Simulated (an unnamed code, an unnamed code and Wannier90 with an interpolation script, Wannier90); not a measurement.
# KMgH3 (Pm-3m): what limits a Wannier interpolation of GW

Aim: vary the Wannier model and the GW settings for KMgH3 (Pm-3m) and see what the interpolated bands lose.

Calculated with Wannier90 4.0.3; maximally localised Wannier functions from the overlaps of LDA states (plane waves, PAW).

## (1) Starting point

Symmetry: Pm-3m, No. 221, cubic system. The conventional cell has a = 4.025 Å, b = 4.025 Å, c = 4.025 Å, α = 90.00°, β = 90.00°, γ = 90.00°. Nearest to K lie 12 H at 2.85 Å. Nearest to Mg lie 6 H at 2.01 Å. Nearest to H lie 2 Mg at 2.01 Å and 8 H at 2.85 Å and 4 K at 2.85 Å. Farther neighbours are not listed.

The cell and positions come from the Crystallography Open Database and are kept as given unless a step says otherwise.

## (2) Wannier model on 8×8×8, by Wannier90

Localised functions give a small Hamiltonian that interpolates between mesh points at no cost.

File w.win:

```
num_iter = 1200
conv_tol = 1.0e-8
conv_window = 5
dis_num_iter = 4000
dis_conv_tol = 1.0e-8
dis_mix_ratio = 0.7
write_hr = true
use_ws_distance = false
num_print_cycles = 50
! dft wannier90 interface
! projections by site (counted from 0) and shell: 2 1S, 3 1S, 4 1S, 0 4S, 1 3S
! states of the run's bands (counted from 1): 1-40
num_bands = 40
num_wann  = 5
dis_win_min = -2.8
dis_win_max = 28.93
dis_froz_min = -2.8
dis_froz_max = 6.93
guiding_centres = true

begin unit_cell_cart
Ang
                    4.025                      0.0                      0.0
                      0.0                    4.025                      0.0
                      0.0                      0.0                    4.025
end unit_cell_cart

begin atoms_frac
K                        0.0                      0.0                      0.0
Mg                       0.5                      0.5                      0.5
H                        0.0                      0.5                      0.5
H                        0.5                      0.0                      0.5
H                        0.5                      0.5                      0.0
end atoms_frac

mp_grid = 8 8 8

[... the mesh's points ...]
```

Launch:

```console
$ OMP_NUM_THREADS=1 mpirun -n 4 wannier90.x w > wannier90.x.log
```

Log:

```text
TEM
                                    ------

                              Lattice Vectors (Ang)
                    a_1     4.025000   0.000000   0.000000
                    a_2     0.000000   4.025000   0.000000
                    a_3     0.000000   0.000000   4.025000

                   Unit Cell Volume:      65.20752  (Ang^3)

                        Reciprocal-Space Vectors (Ang^-1)
                    b_1     1.561040   0.000000   0.000000
                    b_2     0.000000   1.561040   0.000000
                    b_3     0.000000   0.000000   1.561040

 *----------------------------------------------------------------------------*
 |   Site       Fractional Coordinate          Cartesian Coordinate (Ang)     |
 +----------------------------------------------------------------------------+
 | k    1   0.00000   0.00000   0.00000   |    0.00000   0.00000   0.00000    |
 | mg   1   0.50000   0.50000   0.50000   |    2.01250   2.01250   2.01250    |
 | h    1   0.00000   0.50000   0.50000   |    0.00000   2.01250   2.01250    |
 | h    2   0.50000   0.00000   0.50000   |    2.01250   0.00000   2.01250    |
 | h    3   0.50000   0.50000   0.00000   |    2.01250   2.01250   0.00000    |
 *----------------------------------------------------------------------------*
                                ------------
                                K-POINT GRID
                                ------------

             Grid size =  8 x  8 x  8      Total points =  512

 *---------------------------------- MAIN ------------------------------------*
 |  Number of Wannier Functions               :                 5             |
 |  Number of Objective Wannier Functions     :                 5             |
 |  Number of input Bloch states              :                40             |
 |  Output verbosity (1=low, 5=high)          :                 1             |
 |  Timing Level (1=low, 5=high)              :                 1             |
 |  Optimisation (0=memory, 3=speed)          :                 3             |
 |  Length Unit                               :               Ang             |
 |  Post-processing setup (write *.nnkp)      :                 F             |
 |  Using Gamma-only branch of algorithms     :                 F             |
 *----------------------------------------------------------------------------*
 *------------------------------- WANNIERISE ---------------------------------*
 |  Total number of iterations                :              1200             |
 |  Number of CG steps before reset           :                 5             |
 |  Trial step length for line search         :             2.000             |
 |  Convergence tolerence                     :         0.100E-07             |
 |  Convergence window                        :                 5             |
[...]
+--------------------------------------------------------------------+<-- CONV

 ------------------------------------------------------------------------------
 Initial State
  WF centre and spread    1  (  0.000000,  2.012500,  2.012500 )     2.04317080
  WF centre and spread    2  (  2.012500, -0.000000,  2.012500 )     2.04317080
  WF centre and spread    3  (  2.012500,  2.012500, -0.000000 )     2.04317080
[...]
Sum of centres and spreads (  6.037500,  6.037500,  6.037500 )    15.48752510

      0     0.155E+02     0.0000000000       15.4875251025       3.20  <-- CONV
        O_D=      0.0000000 O_OD=      0.9573984 O_TOT=     15.4875251 <-- SPRD
 ------------------------------------------------------------------------------
 Cycle:      1
[...]
Sum of centres and spreads (  6.037500,  6.037500,  6.037500 )    15.28115140

      1    -0.206E+00     0.3075650409       15.2811513975       3.22  <-- CONV
        O_D=      0.0000000 O_OD=      0.7510247 O_TOT=     15.2811514 <-- SPRD
 Delta: O_D=  0.1265764E-20 O_OD= -0.2063737E+00 O_TOT= -0.2063737E+00 <-- DLTA
 ------------------------------------------------------------------------------
 Cycle:     50
[...]
Sum of centres and spreads (  6.037500,  6.037500,  6.037500 )    14.77368110

     50    -0.441E-07     0.0001693916       14.7736810970       3.61  <-- CONV
        O_D=      0.0000000 O_OD=      0.2435543 O_TOT=     14.7736811 <-- SPRD
 Delta: O_D=  0.1924972E-14 O_OD= -0.4414558E-07 O_TOT= -0.4414558E-07 <-- DLTA
 ------------------------------------------------------------------------------

             <<<     Delta < 1.000E-08  over  5 iterations     >>>
             <<< Wannierisation convergence criteria satisfied >>>

 Final State
[...]
WF centre and spread    4  ( -0.000000,  0.000000,  0.000000 )     5.95407784
  WF centre and spread    5  (  2.012500,  2.012500,  2.012500 )     4.00252108
  Sum of centres and spreads (  6.037500,  6.037500,  6.037500 )    14.77368100

         Spreads (Ang^2)       Omega I      =    14.530126747
        ================       Omega D      =     0.000000000
                               Omega OD     =     0.243554256
    Final Spread (Ang^2)       Omega Total  =    14.773681003
 ------------------------------------------------------------------------------

 Writing checkpoint file w.chk... done

 *---------------------------------------------------------------------------*
 |                               PLOTTING                                    |
 *---------------------------------------------------------------------------*

 *===========================================================================*
 |                             TIMING INFORMATION                            |
 *===========================================================================*
 |    Tag                                                Ncalls      Time (s)|
 |---------------------------------------------------------------------------|
 |kmesh: get                                        :         1         0.142|
 |overlap: read                                     :         1         3.657|
 |dis: main                                         :         1         3.316|
 |wann: main                                        :         1         0.483|
 |plot: main                                        :         1         0.037|
 *---------------------------------------------------------------------------*
 All done: wannier90 exiting
```

Wall time 8.5 s (4 MPI ranks of Arm Neoverse V1, shared host).

Numbers from this step:

| Item | Value |
| --- | --- |
| gauge-invariant spread | 14.53 Å² |
| diagonal spread | 0 Å² |
| off-diagonal spread | 0.2436 Å² |
| total spread | 14.77 Å² |
| disentanglement steps | 126 |
| r.m.s. interpolation error | 0.02927 eV |
| r.m.s. error near the gap | 0.04209 eV |

Near the gap the model misses directly solved bands by 42.1 meV r.m.s. and by 199 meV at most in the window tested. This tests the starting bands, not the corrections carried with them.

## (3) Wannier model on 8×8×8, by Wannier90

w.win is that of step 2.

Log:

```text
[banner, memory and clock lines left out]
TEM
                                    ------

                              Lattice Vectors (Ang)
                    a_1     4.025000   0.000000   0.000000
                    a_2     0.000000   4.025000   0.000000
                    a_3     0.000000   0.000000   4.025000

                   Unit Cell Volume:      65.20752  (Ang^3)

                        Reciprocal-Space Vectors (Ang^-1)
                    b_1     1.561040   0.000000   0.000000
                    b_2     0.000000   1.561040   0.000000
                    b_3     0.000000   0.000000   1.561040

 *----------------------------------------------------------------------------*
 |   Site       Fractional Coordinate          Cartesian Coordinate (Ang)     |
 +----------------------------------------------------------------------------+
 | k    1   0.00000   0.00000   0.00000   |    0.00000   0.00000   0.00000    |
 | mg   1   0.50000   0.50000   0.50000   |    2.01250   2.01250   2.01250    |
 | h    1   0.00000   0.50000   0.50000   |    0.00000   2.01250   2.01250    |
 | h    2   0.50000   0.00000   0.50000   |    2.01250   0.00000   2.01250    |
 | h    3   0.50000   0.50000   0.00000   |    2.01250   2.01250   0.00000    |
 *----------------------------------------------------------------------------*
                                ------------
                                K-POINT GRID
                                ------------

             Grid size =  8 x  8 x  8      Total points =  512

 *---------------------------------- MAIN ------------------------------------*
 |  Number of Wannier Functions               :                 5             |
 |  Number of Objective Wannier Functions     :                 5             |
[...]
Sum of centres and spreads (  6.037500,  6.037500,  6.037500 )    14.77368110

     50    -0.441E-07     0.0001693916       14.7736810970       3.62  <-- CONV
        O_D=      0.0000000 O_OD=      0.2435543 O_TOT=     14.7736811 <-- SPRD
 Delta: O_D=  0.1924972E-14 O_OD= -0.4414558E-07 O_TOT= -0.4414558E-07 <-- DLTA

             <<<     Delta < 1.000E-08  over  5 iterations     >>>
             <<< Wannierisation convergence criteria satisfied >>>

 Final State
[...]
WF centre and spread    4  ( -0.000000,  0.000000,  0.000000 )     5.95407784
  WF centre and spread    5  (  2.012500,  2.012500,  2.012500 )     4.00252108
  Sum of centres and spreads (  6.037500,  6.037500,  6.037500 )    14.77368100

         Spreads (Ang^2)       Omega I      =    14.530126747
        ================       Omega D      =     0.000000000
                               Omega OD     =     0.243554256
    Final Spread (Ang^2)       Omega Total  =    14.773681003

 Writing checkpoint file w.chk... done

 *---------------------------------------------------------------------------*
 |                               PLOTTING                                    |
 *---------------------------------------------------------------------------*

 *===========================================================================*
 |                             TIMING INFORMATION                            |
 *===========================================================================*
 |    Tag                                                Ncalls      Time (s)|
 |---------------------------------------------------------------------------|
 |kmesh: get                                        :         1         0.142|
 |overlap: read                                     :         1         3.652|
 |dis: main                                         :         1         3.329|
 |wann: main                                        :         1         0.497|
 |plot: main                                        :         1         0.036|
 *---------------------------------------------------------------------------*
 All done: wannier90 exiting
```

It took 8.5 s on 4 MPI ranks.

This step gave:

| Item | Value |
| --- | --- |
| gauge-invariant spread | 14.53 Å² |
| diagonal spread | 0 Å² |
| off-diagonal spread | 0.2436 Å² |
| total spread | 14.77 Å² |
| disentanglement steps | 126 |
| r.m.s. interpolation error | 0.02927 eV |
| r.m.s. error near the gap | 0.04209 eV |

Near the gap the model misses directly solved bands by 42.1 meV r.m.s. and by 199 meV at most in the window tested. This tests the starting bands, not the corrections carried with them.

Frozen up to 3.96 eV; above it the model need not follow the bands. Electronic bands along the path, in eV, zero at the valence-band top; v1 is the highest filled band, c1 the lowest empty one:

```csv
point,v3,v2,v1,c1,c2
Γ,-5.63,-0.49,-0.49,9.44,14.07
halfway,-5.04,-1.43,-0.27,7.44,11.82
X,-3.93,-2.87,0.00,7.45,9.40
halfway,-3.62,-2.47,-0.92,5.52,7.10
M,-3.02,-1.99,-1.99,3.26,6.20
halfway,-4.54,-1.39,-0.97,5.34,9.67
Γ,-5.63,-0.49,-0.49,9.44,14.07
halfway,-4.10,-1.36,-1.36,3.43,8.42
R,-2.16,-2.16,-2.16,2.06,10.32
halfway,-3.29,-2.28,-1.33,3.94,6.02
X,-3.93,-2.87,0.00,7.45,9.40
jump to R,-2.16,-2.16,-2.16,2.06,10.32
halfway,-2.65,-2.07,-2.07,3.51,5.96
M,-3.02,-1.99,-1.99,3.26,6.20
```

The same for Kohn-Sham, solved directly:

```csv
point,v3,v2,v1,c1,c2
Γ,-5.63,-0.49,-0.49,5.49,5.49
X,-3.93,-2.87,0.00,5.06,5.06
M,-3.02,-1.99,-1.99,3.26,6.01
Γ,-5.63,-0.49,-0.49,5.49,5.49
R,-2.16,-2.16,-2.16,2.06,5.36
X,-3.93,-2.87,0.00,5.06,5.06
R,-2.16,-2.16,-2.16,2.06,5.36
M,-3.02,-1.99,-1.99,3.26,6.01
```

The first set of electronic bands as a text plot (rows in eV, shown from -5.6 to 4.7 only):

```
    4.5 |           +     +
    4.0 |            +                              +
    3.6 |             +  +             ++++                  ++
    3.2 |              ++                  +       +        +  ++
    2.8 |                                   +    ++        +
    2.3 |                                    +  +         +
    1.9 |                                     ++
    1.5 |
    1.0 |
    0.6 |
    0.2 |      **                                        *
   -0.3 | *****  **                                    **
   -0.7 |***       *          *********               *
   -1.1 |           *      *****       *             *
   -1.5 |   *        **  *****          ***        **
   -2.0 |    **       *****                *********      *******
   -2.4 |          ***                       *  **  ***   ***
   -2.8 |      ****    *                    *     **   ***   ****
   -3.3 |            ** **                 *        *
   -3.7 |         ***     *              **          ****
   -4.1 |      ***         **           *                *
   -4.6 |     *              *         *
   -5.0 |   **                *      **
   -5.4 |***                   ******
         Γ      X      M          Γ            R        X|R     M
```

[end of part 1 of 3]

[Paths, hosts, dates, memory and timing lines, banners, echoed tables and standing remarks are left out of the program output.]

[Logs are printed without paths, hosts, clocks, repeated set-up lines and the standing remarks that a program may print on its own settings, such as how far it seeks lower states.]

[Runs of the session that timed out or met a known fault of the program may be left out.]

[Hosts, paths, dates, database ids (printed as entryN), source tags and the programs' standing remarks are cut or masked in the printed files.]
